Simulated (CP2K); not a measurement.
Two runs for the C K edge of 2-acetylpyridine. Run A: CP2K XAS_TDP, all-electron GAPW, PBEh(45%), aug-cc-pVDZ, TDA, no relativity. Run B differs in one setting.

First lines with a strength over 0.0015. A:

| atom | energy (eV) | states | strength, one atom |
| --- | --- | --- | --- |
| C1 (bonded to C and 3 H) | 283.98 | 1 | 0.0042 |
|  | 284.52 | 1 | 0.0156 |
|  | 284.79 | 1 | 0.0187 |
|  | 285.12 | 2 | 0.0075 |
|  | 285.57 | 1 | 0.0019 |
| C2 (bonded to 2 C and O) | 281.66 | 1 | 0.0628 |
|  | 286.05 | 1 | 0.0041 |
|  | 286.55 | 1 | 0.0082 |
|  | 288.26 | 1 | 0.0024 |
|  | 288.51 | 1 | 0.0023 |
| C4 (bonded to 2 C and N) | 281.45 | 1 | 0.0411 |
|  | 285.10 | 1 | 0.0185 |
|  | 288.18 | 1 | 0.0029 |
|  | 288.37 | 1 | 0.0092 |
|  | 288.57 | 1 | 0.0094 |
| C5 (bonded to 2 C and H) | 280.93 | 1 | 0.0506 |
|  | 282.47 | 1 | 0.0015 |
|  | 284.86 | 1 | 0.0065 |
|  | 285.67 | 1 | 0.0046 |
|  | 286.17 | 1 | 0.0025 |
| C6 (bonded to 2 C and H) | 281.16 | 1 | 0.0536 |
|  | 284.77 | 1 | 0.0120 |
|  | 285.92 | 1 | 0.0026 |
|  | 286.01 | 1 | 0.0046 |
|  | 286.45 | 1 | 0.0017 |
| C7 (bonded to 2 C and H) | 281.09 | 1 | 0.0487 |
|  | 284.53 | 1 | 0.0123 |
|  | 285.58 | 1 | 0.0091 |
|  | 285.82 | 1 | 0.0025 |
|  | 287.23 | 1 | 0.0048 |

B:

| atom | energy (eV) | states | strength, one atom |
| --- | --- | --- | --- |
| C1 (bonded to C and 3 H) | 290.37 | 1 | 0.0041 |
|  | 290.91 | 1 | 0.0153 |
|  | 291.18 | 1 | 0.0183 |
|  | 291.52 | 2 | 0.0074 |
|  | 291.96 | 1 | 0.0018 |
| C2 (bonded to 2 C and O) | 288.04 | 1 | 0.0614 |
|  | 292.43 | 1 | 0.0040 |
|  | 292.93 | 1 | 0.0081 |
|  | 294.64 | 1 | 0.0023 |
|  | 294.89 | 1 | 0.0022 |
| C4 (bonded to 2 C and N) | 286.93 | 1 | 0.0403 |
|  | 290.58 | 1 | 0.0181 |
|  | 293.66 | 1 | 0.0028 |
|  | 293.85 | 1 | 0.0091 |
|  | 294.05 | 1 | 0.0092 |
| C5 (bonded to 2 C and H) | 286.71 | 1 | 0.0495 |
|  | 288.25 | 1 | 0.0015 |
|  | 290.64 | 1 | 0.0064 |
|  | 291.45 | 1 | 0.0045 |
|  | 291.95 | 1 | 0.0025 |
| C6 (bonded to 2 C and H) | 287.06 | 1 | 0.0525 |
|  | 290.66 | 1 | 0.0118 |
|  | 291.81 | 1 | 0.0025 |
|  | 291.90 | 1 | 0.0045 |
|  | 292.34 | 1 | 0.0017 |
| C7 (bonded to 2 C and H) | 286.86 | 1 | 0.0477 |
|  | 290.30 | 1 | 0.0120 |
|  | 291.34 | 1 | 0.0089 |
|  | 291.58 | 1 | 0.0025 |
|  | 293.00 | 1 | 0.0047 |

Q: Which was it: GW2X switched on, the functional, scalar relativity switched on, the basis?

GW2X switched on. GW2X shifts an atom's lines together and keeps their spacings. Against PBEh(45%) in aug-cc-pVDZ, the leading lines move by +6.39 eV (C1, to 290.91), +6.38 eV (C2, to 288.04), +5.48 eV (C4, to 286.93), +5.78 eV (C5, to 286.71), +5.90 eV (C6, to 287.06) and +5.77 eV (C7, to 286.86).

Wall times of the underlying runs (CP2K, core-level spectrum, PBEh(45%), all-electron, C7H7NO, 16 atoms, basis aug-cc-pVDZ): 2 runs, 2.7 to 5.9 min each, on 2 threads of Arm Neoverse N1, shared host.

[Hosts, paths, dates, database ids (printed as entryN), source tags and the programs' standing remarks are cut or masked in the printed files.]
